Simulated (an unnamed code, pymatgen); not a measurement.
# From a powder pattern to the unit cell

A single-phase powder gives the lines below with neutrons of λ = 2.52 Å. Its formula is LiW2. Its calculated density is 11.76 g/cm³.

The pattern is calculated, not measured: kinematic powder neutron diffraction, constant wavelength, bound coherent scattering lengths of natural elements, Lorentz factor 1/(sin² θ cos θ), nuclear scattering alone (pymatgen; isotropic B of 0.75 Å² (W) and 1.4 Å² (Li)). Listed are lines of intensity 1 or more between 5° and 120°.

| 2θ (°) | I |
| --- | --- |
| 33.799 | 100.0 |
| 56.680 | 5.3 |
| 67.647 | 29.5 |
| 71.096 | 68.2 |
| 84.339 | 57.8 |
| 94.035 | 58.6 |
| 110.613 | 4.5 |

**Task.** Index the lines, give the cell and say what the absences tell of the space group.

Take 1/d² = (2 sin θ/λ)² for each line. The values are whole multiples N of one number, 0.017742 Å⁻², so the metric is cubic with N = h² + k² + l².

| 2θ (°) | 1/d² (Å⁻²) | N | hkl | a = d√N (Å) |
| --- | --- | --- | --- | --- |
| 33.799 | 0.05323 | 3 | 111 | 7.5075 |
| 56.680 | 0.14194 | 8 | 220 | 7.5075 |
| 67.647 | 0.19517 | 11 | 311 | 7.5075 |
| 71.096 | 0.21291 | 12 | 222 | 7.5075 |
| 84.339 | 0.28387 | 16 | 400 | 7.5075 |
| 94.035 | 0.33710 | 19 | 331 | 7.5075 |
| 110.613 | 0.42582 | 24 | 422 | 7.5075 |

Cell: a = 7.5075 Å; volume 423.1 Å³.

All indices obey h, k, l all odd or all even, so the lattice is face-centred (F). Further conditions: 0kl: k+l=4n (conditions on zones mark glide planes, those on rows screw axes). Absences alone leave Fd-3 and Fd-3m; intensities must choose among them.

Z = ρV/(1.6605 M) = 11.76 × 423.1/(1.6605 × 374.62) = 8.00, so Z = 8.

The structure behind the pattern is LiW2 in Fd-3m (no. 227, origin choice 1):

```
site  atom    x    y    z
 16c     W  3/8  1/8  3/8
  8b    Li  1/4  3/4  1/4
```

A made-up structure: cell and coordinates come from a PBE relaxation of a made-up starting structure.

Wall times of the underlying runs (LiW2), all on 4 threads of Arm Neoverse V1, shared host:

| program | run | level | atoms | k-mesh | cutoff | wall time |
| --- | --- | --- | --- | --- | --- | --- |
| pymatgen | neutron powder pattern | – | – | – | – | 1.7 s |
| unnamed code | cell relaxation | PBE | 6 | 6×6×6 | 420 eV | 6.7 s |

[Logs are printed without paths, hosts, clocks, repeated set-up lines and the standing remarks that a program may print on its own settings, such as how far it seeks lower states.]

[A formula made up here can match a known compound.]
